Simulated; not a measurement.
### MgGaSiH (built on the sites of a database entry of SrGaSiH): relaxing the cell for a phonon run

The structure is trigonal, space group P3m1 (No. 156). The conventional cell has a = 3.909 Å, b = 3.909 Å, c = 4.673 Å, α = 90.00°, β = 90.00°, γ = 120.00°. Mg has 3 H at 2.29 Å and 3 Si at 2.87 Å nearest. Nearest to Ga lie 1 H at 1.69 Å and 3 Si at 2.40 Å. Nearest to Si lie 3 Ga at 2.40 Å and 3 Mg at 2.87 Å. Nearest to H lie 1 Ga at 1.69 Å. Farther neighbours are not listed.

```xyz
4
Lattice="3.9086 0.0000 0.0000 -1.9543 3.3850 0.0000 0.0000 0.0000 4.6734" Properties=species:S:1:pos:R:3 pbc="T T T"
Mg    0.0000    0.0000    0.0615
Ga    1.9543    1.1283    2.6419
Si    0.0000    2.2566    1.8270
H     1.9543    1.1283    4.3346
```

| Item | Value |
| --- | --- |
| method | DFT PBEsol, scalar-relativistic, plane waves, PAW |
| program | unnamed code |
| settings of one run | cutoff 420 eV, 12×12×8 k-mesh, Methfessel-Paxton occupations, smearing width 0.15 eV |
| cost | 4 runs, 38 s in all on 4 threads of Arm Neoverse V1, shared host (the runs of this entry) |
| notes | The structure was built from a prototype and need not be the compound’s stable phase. The starting cell was built on a prototype and not taken from a measurement, so the phase need not exist. |
| space group after relaxation (within 0.01 Å) | P3m1 |
| lattice constant a | 3.909 Å |
| lattice constant b | 3.909 Å |
| lattice constant c | 4.673 Å |
| volume per atom | 15.5 Å³ |

The largest force component left is 0.38 meV/Å and the pressure is 0.001 GPa, within the tolerances set. The cell now holds 15.46 Å³/atom. The relaxation keeps the symmetry of its start, so it says nothing on stability against lower symmetry.

[Logs are printed without paths, hosts, clocks, repeated set-up lines and the standing remarks that a program may print on its own settings, such as how far it seeks lower states.]

[Hosts, paths, dates, database ids (printed as entryN), source tags and the programs' standing remarks are cut or masked in the printed files.]
